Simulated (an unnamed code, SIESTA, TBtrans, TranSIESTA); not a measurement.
# Transport through Al chain with an N atom on top of one atom

A study of how the conductance of Al chain with an N atom on top of one atom changes with the level of theory. The current runs along the third cell vector; the first and last atoms are layers of the leads.

Main program and level: SIESTA 5.4.2, TranSIESTA 5.4.2, TBtrans 5.4.2 and the unnamed code; PBE, numerical atomic orbitals (DZP), PseudoDojo norm-conserving files converted to PSML; other levels are named step by step, in the first sound run; inputs show where later runs differ.

Most raw output is cut from this account.

### 1. The structure

The cell holds 14 atoms: 13 Al and 1 N. Its edges and angles: a = 9.000 Å, b = 9.000 Å, c = 31.200 Å, α = 90.0°, β = 90.0°, γ = 90.0°. Regions: left electrode layer, 4 atoms (4 Al); scattering region, 6 atoms (5 Al and 1 N); right electrode layer, 4 atoms (4 Al). Vacuum lies along a and b. The structure's axis is c.

As a file:

```cif
data_structure
_symmetry_space_group_name_H-M 'P 1'
_symmetry_Int_Tables_number 1
_cell_length_a 9.0000
_cell_length_b 9.0000
_cell_length_c 31.2000
_cell_angle_alpha 90.000
_cell_angle_beta 90.000
_cell_angle_gamma 90.000
_cell_volume 2527.20
loop_
_atom_site_label
_atom_site_type_symbol
_atom_site_fract_x
_atom_site_fract_y
_atom_site_fract_z
_atom_site_occupancy
Al1 Al 0.50000 0.50000 0.03846 1
Al2 Al 0.50000 0.50000 0.11538 1
Al3 Al 0.50000 0.50000 0.19231 1
Al4 Al 0.50000 0.50000 0.26923 1
Al5 Al 0.50000 0.50000 0.34615 1
Al6 Al 0.50000 0.50000 0.42308 1
Al7 Al 0.50000 0.50000 0.50000 1
N8 N 0.68126 0.50000 0.50000 1
Al9 Al 0.50000 0.50000 0.57692 1
Al10 Al 0.50000 0.50000 0.65385 1
Al11 Al 0.50000 0.50000 0.73077 1
Al12 Al 0.50000 0.50000 0.80769 1
Al13 Al 0.50000 0.50000 0.88462 1
Al14 Al 0.50000 0.50000 0.96154 1
```

### 2. The electrode

The half-infinite leads enter through self-energies, which come from the Hamiltonian of one bulk principal layer. This run also gives the lead's Fermi level, to which the junction is matched.

Input file ELEC.fdf:

```
SystemLabel ELEC
NumberOfAtoms 4
NumberOfSpecies 2
%block ChemicalSpeciesLabel
  1 13 Al
  2 7 N
%endblock ChemicalSpeciesLabel
LatticeConstant 1.0 Ang
%block LatticeVectors
  9.000000 0.000000 0.000000
  0.000000 9.000000 0.000000
  0.000000 0.000000 9.600000
%endblock LatticeVectors
AtomicCoordinatesFormat Ang
%block AtomicCoordinatesAndAtomicSpecies
  4.500000 4.500000 1.200000 1
  4.500000 4.500000 3.600000 1
  4.500000 4.500000 6.000000 1
  4.500000 4.500000 8.400000 1
%endblock AtomicCoordinatesAndAtomicSpecies
XC.Functional GGA
XC.Authors PBE
PAO.BasisSize DZP
PAO.EnergyShift 0.01 Ry
PAO.SplitNorm 0.15
Mesh.Cutoff 300 Ry
ElectronicTemperature 300 K
Spin non-polarized
MaxSCFIterations 200
SCF.MustConverge true
SCF.DM.Tolerance 0.0001
SCF.H.Tolerance 0.001 eV
SCF.Mixer.Method Pulay
SCF.Mixer.Weight 0.1
SCF.Mixer.History 10
WriteMullikenPop 1
%block kgrid.MonkhorstPack
  1 0 0 0.0
  0 1 0 0.0
  0 0 32 0.0
%endblock kgrid.MonkhorstPack
Diag.ParallelOverK true
TS.HS.Save true
TS.DE.Save true
```

Run with:

```bash
$ OMP_NUM_THREADS=1 mpirun -n 2 siesta ELEC.fdf > dzp.lead.out
```

Hardware: 2 MPI ranks of Arm Neoverse V1, shared host.

This step gave:

| Quantity | Value |
| --- | --- |
| free energy | -243.6144 eV |
| Fermi energy | -3.909 eV |
| orbitals | 52 |
| largest coupling past the next principal layer | 0 eV |

SIESTA lists orbital radii in bohr. The longest on the lead's atoms, 7.97 bohr, is 4.22 Å, so two such orbitals overlap up to 8.43 Å; the nearest atoms of layers two apart are 12.00 Å apart. The projectors of the pseudopotentials let the Hamiltonian reach a little farther than the overlap.

The open system couples each principal layer to its neighbours alone. The stored Hamiltonian has no element past the next layer.

### 3. Self-consistent junction, 0 V, case PBE, DZP

This step: PBE, numerical atomic orbitals (DZP), PseudoDojo norm-conserving files converted to PSML; open system by non-equilibrium Green functions (TranSIESTA 5.4.2).

Now the junction itself. A periodic cycle gives a start, then the density is found from Green functions with open boundaries, summed on a complex contour that starts below the deepest valence shell.

Input file DEV.fdf:

```
SystemLabel DEV
NumberOfAtoms 14
NumberOfSpecies 2
%block ChemicalSpeciesLabel
  1 13 Al
  2 7 N
%endblock ChemicalSpeciesLabel
LatticeConstant 1.0 Ang
%block LatticeVectors
  9.000000 0.000000 0.000000
  0.000000 9.000000 0.000000
  0.000000 0.000000 31.200000
%endblock LatticeVectors
AtomicCoordinatesFormat Ang
%block AtomicCoordinatesAndAtomicSpecies
  4.500000 4.500000 1.200000 1
  4.500000 4.500000 3.600000 1
  4.500000 4.500000 6.000000 1
  4.500000 4.500000 8.400000 1
  4.500000 4.500000 10.800000 1
  4.500000 4.500000 13.200000 1
  4.500000 4.500000 15.600000 1
  6.131300 4.500000 15.600000 2
  4.500000 4.500000 18.000000 1
  4.500000 4.500000 20.400000 1
  4.500000 4.500000 22.800000 1
  4.500000 4.500000 25.200000 1
  4.500000 4.500000 27.600000 1
  4.500000 4.500000 30.000000 1
%endblock AtomicCoordinatesAndAtomicSpecies
XC.Functional GGA
XC.Authors PBE
PAO.BasisSize DZP
PAO.EnergyShift 0.01 Ry
PAO.SplitNorm 0.15
Mesh.Cutoff 300 Ry
ElectronicTemperature 300 K
Spin non-polarized
MaxSCFIterations 200
SCF.MustConverge true
SCF.DM.Tolerance 0.002
SCF.H.Tolerance 0.03 eV
TS.SCF.DM.Tolerance 0.0001
TS.SCF.H.Tolerance 2.205e-04 Ry
SCF.Mixer.Method Pulay
SCF.Mixer.Weight 0.1
SCF.Mixer.History 10
WriteMullikenPop 1
%block kgrid.MonkhorstPack
  1 0 0 0.0
  0 1 0 0.0
  0 0 5 0.0
%endblock kgrid.MonkhorstPack
%block TS.Elecs
  Left
  Right
%endblock TS.Elecs
%block TS.Elec.Left
  HS ELEC.TSHS
  DM-init bulk
  chemical-potential Left
  semi-inf-direction -A3
  electrode-position 1
  bulk true
  Eta 0.0001 eV
  Out-of-core true
  tbt.Out-of-core false
%endblock TS.Elec.Left
%block TS.Elec.Right
  HS ELEC.TSHS
  DM-init bulk
  chemical-potential Right
  semi-inf-direction +A3
  electrode-position end -1
  bulk true
  Eta 0.0001 eV
  Out-of-core true
  tbt.Out-of-core false
%endblock TS.Elec.Right
%block TS.ChemPots
  Left
  Right
%endblock TS.ChemPots
%block TS.ChemPot.Left
  mu V/2
  contour.eq
    begin
      C-Left
      T-Left
    end
%endblock TS.ChemPot.Left
%block TS.Contour.C-Left
  part circle
  from -40.0 eV + V/2 to -10 kT + V/2
  points 25
  method g-legendre
%endblock TS.Contour.C-Left
%block TS.Contour.T-Left
  part tail
  from prev to inf
  points 10
  method g-fermi
%endblock TS.Contour.T-Left
%block TS.ChemPot.Right
  mu -V/2
  contour.eq
    begin
      C-Right
      T-Right
    end
%endblock TS.ChemPot.Right
%block TS.Contour.C-Right
  part circle
  from -40.0 eV - V/2 to -10 kT - V/2
  points 25
  method g-legendre
%endblock TS.Contour.C-Right
%block TS.Contour.T-Right
  part tail
  from prev to inf
  points 10
  method g-fermi
%endblock TS.Contour.T-Right
TS.Elecs.Neglect.Principal true
TS.Contours.Eq.Pole 2.5 eV
%block TS.Contours.nEq
  neq
%endblock TS.Contours.nEq
%block TS.Contour.nEq.neq
  part line
  from -|V|/2 - 5 kT to |V|/2 + 5 kT
  delta 0.02 eV
  method mid-rule
%endblock TS.Contour.nEq.neq
SaveElectrostaticPotential true
DM.UseSaveDM true
SolutionMethod transiesta
TS.Voltage 0 eV
TS.SCF.dQ.Converge false
TS.Contours.nEq.Eta 0.005 eV
```

Run with:

```bash
$ OMP_NUM_THREADS=1 mpirun -n 2 siesta DEV.fdf > dzp.scf0.out
```

Numbers from this step:

| Item | Value |
| --- | --- |
| orbitals | 182 |
| excess charge of the open region | 0.00925 e |

The open region is not held to a fixed charge; it ends 0.0092 electron over neutrality, which is small. The largest force on an atom between the electrode layers and over 3 Å from them is 5.6 eV/Å, so this geometry lies far from its minimum at this level.

### 4. Transmission at zero bias, case PBE, DZP

This step: PBE, numerical atomic orbitals (DZP), PseudoDojo norm-conserving files converted to PSML; open system by non-equilibrium Green functions (TBtrans 5.4.2).

T(E) comes from the Green function of the saved Hamiltonian with both leads attached, energy by energy.

Input file TBT.fdf:

```
TS.Voltage 0 eV
%block TBT.k
  1 0 0 0.0
  0 1 0 0.0
  0 0 1 0.0
%endblock TBT.k
%block TBT.Contour.line
  from -2.0125 eV to 2.0125 eV
  delta 0.025 eV
  method mid-rule
%endblock TBT.Contour.line
TBT.T.Bulk true
TBT.DOS.Gf true
TBT.T.Eig 3
TBT.Elecs.Eta 0.0001 eV
TBT.DOS.A true
TBT.Current.Orb true
%include DEV.fdf
```

Run with:

```bash
$ OMP_NUM_THREADS=1 mpirun -n 2 tbtrans TBT.fdf > dzp.tbt0.out
```

Numbers from this step:

| Item | Value |
| --- | --- |
| transmission at the Fermi level | 0.9358 |
| open channels of the lead | 1.998 |
| conductance | 0.9350 G₀ |
| thermopower | 3.414 μV/K |

One spin; set to 0 where a lead has no channel. Transmission against energy, zero at the Fermi level:

energy (eV), transmission and a bar:
```
   -2.000       0.43 #########
   -1.800       0.30 ######
   -1.600       0.17 ####
   -1.400       0.05 #
   -1.200       0.00 
   -1.000       0.00 
   -0.800       0.00 
   -0.600       0.00 
   -0.400       0.00 
   -0.375       1.00 #####################
   -0.200       1.00 #####################
    0.000       0.94 ####################
    0.200       0.84 ##################
    0.400       0.77 ################
    0.600       0.74 ################
    0.800       0.83 #################
    1.000       1.13 ########################
    1.200       1.21 #########################
    1.400       1.25 ##########################
    1.600       1.29 ###########################
    1.800       1.35 ############################
    2.000       1.43 ##############################
```

Mulliken DOS an atom, one spin over height of the atomic layer and energy from the Fermi level.

log10 of the mean of each cell in states/eV. Values, 12 rows by 5 columns:
```
-0.6 -0.4 -0.7 -0.4 -0.6
-0.6 -0.3 -0.7 -0.3 -0.6
-0.5 -0.3 -0.6 -0.3 -0.5
-0.5 -0.3 -0.7 -0.3 -0.5
-0.3 -0.3 -0.8 -0.3 -0.3
-0.2 -0.3 -0.6 -0.3 -0.2
 0.0 -0.2 -0.3 -0.2  0.0
-0.3 -0.2 -0.3 -0.2 -0.3
-4.1 -4.7 -4.5 -4.7 -4.1
-1.8 -1.1 -0.4 -1.1 -1.8
-1.1 -1.2 -1.0 -1.2 -1.1
-1.0 -1.0 -0.9 -1.0 -1.0
```
Columns: height of the atomic layer (Å) from 10.8 to 20.4; rows upwards: energy from the Fermi level (eV) from -2 to 2.

One spin. Open channels of the lead against energy, zero at the Fermi level:

energy (eV), open channels of the lead and a bar:
```
   -2.000       1.00 ##########
   -1.900       1.00 ##########
   -1.800       1.00 ##########
   -1.700       1.00 ##########
   -1.600       1.00 ##########
   -1.500       1.00 ##########
   -1.400       1.00 ##########
   -1.300       1.00 ##########
   -1.200       0.00 
   -1.100       0.00 
   -1.000       0.00 
   -0.900       0.00 
   -0.800       0.00 
   -0.700       0.00 
   -0.600       0.00 
   -0.500       0.00 
   -0.400       0.00 
   -0.300       2.00 ####################
   -0.200       2.00 ####################
   -0.100       2.00 ####################
    0.000       2.00 ####################
    0.100       2.00 ####################
    0.200       2.00 ####################
    0.300       2.00 ####################
    0.400       2.00 ####################
    0.500       2.00 ####################
    0.600       2.00 ####################
    0.700       2.00 ####################
    0.800       2.00 ####################
    0.900       2.99 ##############################
    1.000       3.00 ##############################
    1.100       3.00 ##############################
    1.200       3.00 ##############################
    1.300       3.00 ##############################
    1.400       3.00 ##############################
    1.500       3.00 ##############################
    1.600       3.00 ##############################
    1.700       3.00 ##############################
    1.800       3.00 ##############################
    1.900       3.00 ##############################
    2.000       3.00 ##############################
```

The density of states, device has structure finer than the step of the table below, so its rows give means over 0.1 eV, whole bins alone (the curve runs from -2 to 2 eV). Peaks (eV: height): -1.20: 7.47, -0.38: 21.7.

One spin; device region. The density of states, device by energy, zero at the Fermi level; means over each step:

| energy (eV) | density of states, device (states/eV) |
| --- | --- |
| -1.9 | 0.714 |
| -1.8 | 0.678 |
| -1.7 | 0.628 |
| -1.6 | 0.561 |
| -1.5 | 0.472 |
| -1.4 | 0.354 |
| -1.3 | 0.152 |
| -1.2 | 1.87 |
| -1.1 | 6.7e-4 |
| -1.0 | 3.0e-4 |
| -0.9 | 2.6e-4 |
| -0.8 | 2.7e-4 |
| -0.7 | 3.1e-4 |
| -0.6 | 4.5e-4 |
| -0.5 | 0.00136 |
| -0.4 | 6.50 |
| -0.3 | 5.54 |
| -0.2 | 4.00 |
| -0.1 | 3.52 |
| 0.0 | 3.23 |
| 0.1 | 3.00 |
| 0.2 | 2.81 |
| 0.3 | 2.62 |
| 0.4 | 2.45 |
| 0.5 | 2.29 |
| 0.6 | 2.16 |
| 0.7 | 2.05 |
| 0.8 | 2.02 |
| 0.9 | 2.22 |
| 1.0 | 2.17 |
| 1.1 | 2.07 |
| 1.2 | 1.99 |
| 1.3 | 1.92 |
| 1.4 | 1.88 |
| 1.5 | 1.85 |
| 1.6 | 1.83 |
| 1.7 | 1.82 |
| 1.8 | 1.81 |
| 1.9 | 1.82 |

The eigenchannel transmission by energy, zero at the Fermi level:

| energy (eV) | channel 1 | channel 2 | channel 3 |
| --- | --- | --- | --- |
| -2.000 | 0.427 | 1.1e-10 | 2.3e-14 |
| -1.800 | 0.300 | 1.1e-10 | 2.3e-14 |
| -1.600 | 0.169 | 1.2e-10 | 2.4e-14 |
| -1.400 | 0.0549 | 1.2e-10 | 1.7e-13 |
| -1.200 | 5.3e-8 | 3.6e-9 | 1.1e-10 |
| -1.000 | 3.9e-10 | 1.0e-10 | 2.9e-12 |
| -0.800 | 2.2e-10 | 9.8e-11 | 1.0e-11 |
| -0.600 | 3.9e-10 | 1.3e-10 | 8.8e-11 |
| -0.400 | 1.3e-5 | 1.8e-8 | 3.7e-10 |
| -0.200 | 0.889 | 0.107 | 6.8e-10 |
| 0.000 | 0.817 | 0.119 | 7.4e-10 |
| 0.200 | 0.741 | 0.101 | 9.6e-10 |
| 0.400 | 0.691 | 0.0773 | 1.6e-9 |
| 0.600 | 0.691 | 0.0538 | 4.1e-9 |
| 0.800 | 0.800 | 0.0325 | 3.0e-8 |
| 1.000 | 0.956 | 0.158 | 0.0146 |
| 1.200 | 0.959 | 0.248 | 0.00259 |
| 1.400 | 0.971 | 0.281 | 0.00103 |
| 1.600 | 0.980 | 0.297 | 0.0167 |
| 1.800 | 0.987 | 0.308 | 0.0571 |
| 2.000 | 0.992 | 0.315 | 0.127 |

The conductance is 0.935 G0. The largest eigenchannels at the Fermi level pass 0.82 and 0.12. By hand: With G0 = 2e²/h = 77.48 µS, G = 0.935 × 77.48 µS = 72.4 µS, a resistance of 13.8 kΩ. Mott's formula S = −(π²k²T/3e) d ln T/dE has the factor 7.33 µV/K × eV at 300 K; T(−0.05 eV) = 0.9573 and T(+0.05 eV) = 0.9126 give a slope of -0.478 per eV and S ≈ 3.50 µV/K, against 3.41 from the full integral. The shot noise follows from the channels: F = ΣT(1 − T)/ΣT = 0.255 / 0.936 = 0.27.

### 5. The same cell by plane waves

This step: PBE, plane waves with PAW; transmission by layers (unnamed code).

Plane waves have no basis tied to the atoms, so this run checks the orbital bases from outside. It uses PAW potentials and a periodic cell whose end atoms stand for the leads. Level: PBE, plane waves with PAW; transmission by layers.

Input file input.yaml:

```yaml
crystal:
  lattice:
    - [9.0, 0.0, 0.0]
    - [0.0, 9.0, 0.0]
    - [0.0, 0.0, 31.2]
  atoms:
    - { symbol: Al, position: [0.5, 0.5, 0.0384615385] }
    - { symbol: Al, position: [0.5, 0.5, 0.1153846154] }
    - { symbol: Al, position: [0.5, 0.5, 0.1923076923] }
    - { symbol: Al, position: [0.5, 0.5, 0.2692307692] }
    - { symbol: Al, position: [0.5, 0.5, 0.3461538462] }
    - { symbol: Al, position: [0.5, 0.5, 0.4230769231] }
    - { symbol: Al, position: [0.5, 0.5, 0.5] }
    - { symbol: "N", position: [0.681255556, 0.5, 0.5] }
    - { symbol: Al, position: [0.5, 0.5, 0.5769230769] }
    - { symbol: Al, position: [0.5, 0.5, 0.6538461538] }
    - { symbol: Al, position: [0.5, 0.5, 0.7307692308] }
    - { symbol: Al, position: [0.5, 0.5, 0.8076923077] }
    - { symbol: Al, position: [0.5, 0.5, 0.8846153846] }
    - { symbol: Al, position: [0.5, 0.5, 0.9615384615] }
kpoints:
  mp_grid: { grid: [1, 1, 3] }
hamiltonian:
  xc: pbe
scf:
  occupations: { method: fermi_dirac, width: 0.05 }
output:
  transmission:
    leads: [[0, 1]]
    e_range: [-2.0, 2.0]
    de: 0.05
    kmesh: [1, 1]
    reduced_basis: true
  write_potential: true
  write_density: true
  volumetric_format: npy
```

Run with:

```bash
$ dft run input.yaml --threads 2 --pin off --max-ram 4096MiB --backend cpu --events-out ev --progress --plain --runs-dir out
```

It took 2.5 min on 2 threads; peak memory 1.5 GiB; 3.6 min of CPU time.

Numbers from this step:

```yaml
free_energy: -7344.2599 eV
transmission_at_the_fermi_level: 1.026
```

One spin. The transmission by energy, zero at the Fermi level:

```
energy (eV)  transmission
      -2.00         0.495
      -1.85         0.407
      -1.70         0.300
      -1.60         0.225
      -1.45         0.117
      -1.30        0.0312
      -1.15             0
      -1.05             0
      -0.90             0
      -0.75             0
      -0.60             0
      -0.50             0
      -0.35         0.983
      -0.20         0.918
      -0.05          1.02
       0.00          1.03
       0.05          1.01
       0.20         0.898
       0.35         0.756
       0.50         0.667
       0.60         0.648
       0.75         0.681
       0.90         0.864
       1.05          1.14
       1.15          1.19
       1.30          1.24
       1.45          1.28
       1.60          1.32
       1.70          1.36
       1.85          1.42
       2.00          1.50
```

One spin. Open channels of the lead against energy, zero at the Fermi level:

```csv
energy (eV),open channels of the lead
-2.00,1
-1.85,1
-1.70,1
-1.60,1
-1.45,1
-1.30,1
-1.15,0
-1.05,0
-0.90,0
-0.75,0
-0.60,0
-0.50,0
-0.35,2
-0.20,2
-0.05,2
0.00,2
0.05,2
0.20,2
0.35,2
0.50,2
0.60,2
0.75,2
0.90,2
1.05,3
1.15,3
1.30,3
1.45,3
1.60,3
1.70,3
1.85,3
2.00,3
```

The transmission at the Fermi level is 1.03.

The transmission at the Fermi level comes to 1.03.

### 6. Self-consistent junction, 0 V, case energy shift 0.02 Ry

This step: PBE, numerical atomic orbitals (DZP), PseudoDojo norm-conserving files converted to PSML; open system by non-equilibrium Green functions (TranSIESTA 5.4.2).

Changed here: energy shift 0.02 Ry. The energy shift sets how far the orbitals reach: a smaller one gives longer tails, which matter for tunnelling. The electrode was run again at this level first.

DEV.fdf: that of step 3 with these lines changed.

```diff
@@ -33,3 +33,3 @@
 PAO.BasisSize DZP
-PAO.EnergyShift 0.01 Ry
+PAO.EnergyShift 0.02 Ry
 PAO.SplitNorm 0.15
```

Run with:

```bash
$ OMP_NUM_THREADS=1 mpirun -n 2 siesta DEV.fdf > short.scf0.out
```

The open region is not held to a fixed charge; it ends 0.012 electron over neutrality, which is small. The largest force on an atom between the electrode layers and over 3 Å from them is 5.3 eV/Å, so this geometry lies far from its minimum at this level.

### 7. Transmission at zero bias, case energy shift 0.02 Ry

This step: PBE, numerical atomic orbitals (DZP), PseudoDojo norm-conserving files converted to PSML; open system by non-equilibrium Green functions (TBtrans 5.4.2).

TBT.fdf is that of step 4.

Run with:

```bash
$ OMP_NUM_THREADS=1 mpirun -n 2 tbtrans TBT.fdf > short.tbt0.out
```

One spin; set to 0 where a lead has no channel. Table of transmission by energy, zero at the Fermi level:

energy (eV), transmission and a bar:
```
   -2.000       0.41 #########
   -1.800       0.29 ######
   -1.600       0.16 ###
   -1.400       0.05 #
   -1.200       0.00 
   -1.000       0.00 
   -0.800       0.00 
   -0.600       0.00 
   -0.400       0.00 
   -0.375       1.00 ######################
   -0.200       0.92 ####################
   -0.125       0.94 ####################
    0.000       0.92 ####################
    0.200       0.84 ##################
    0.400       0.78 #################
    0.600       0.76 ################
    0.800       0.87 ###################
    1.000       1.13 ########################
    1.200       1.20 ##########################
    1.400       1.23 ###########################
    1.600       1.27 ###########################
    1.800       1.32 #############################
    2.000       1.39 ##############################
```

The conductance is 0.916 G0, 2.0 % under that of the case PBE, DZP. The largest eigenchannels at the Fermi level pass 0.79 and 0.13.

### 8. The junction at zero bias, case basis TZP

This step: PBE, numerical atomic orbitals (TZP), PseudoDojo norm-conserving files converted to PSML; open system by non-equilibrium Green functions (TranSIESTA 5.4.2).

Changed here: basis TZP. A smaller basis is cheaper as a rule and a larger one more complete; the conductance shows what that is worth. The electrode was run again at this level first.

DEV.fdf: that of step 6 with these lines changed.

```diff
@@ -32,4 +32,4 @@
 XC.Authors PBE
-PAO.BasisSize DZP
-PAO.EnergyShift 0.02 Ry
+PAO.BasisSize TZP
+PAO.EnergyShift 0.01 Ry
 PAO.SplitNorm 0.15
```

Run with:

```bash
$ OMP_NUM_THREADS=1 mpirun -n 2 siesta DEV.fdf > tzp.scf0.out
```

The open region is not held to a fixed charge; it ends 0.0085 electron over neutrality, which is small. The largest force on an atom between the electrode layers and over 3 Å from them is 5.4 eV/Å, so this geometry lies far from its minimum at this level.

(Continued in part 2 of 2.)

[Logs are printed without paths, hosts, clocks, repeated set-up lines and the standing remarks that a program may print on its own settings, such as how far it seeks lower states.]

[Hosts, paths, dates, database ids (printed as entryN), source tags and the programs' standing remarks are cut or masked in the printed files.]
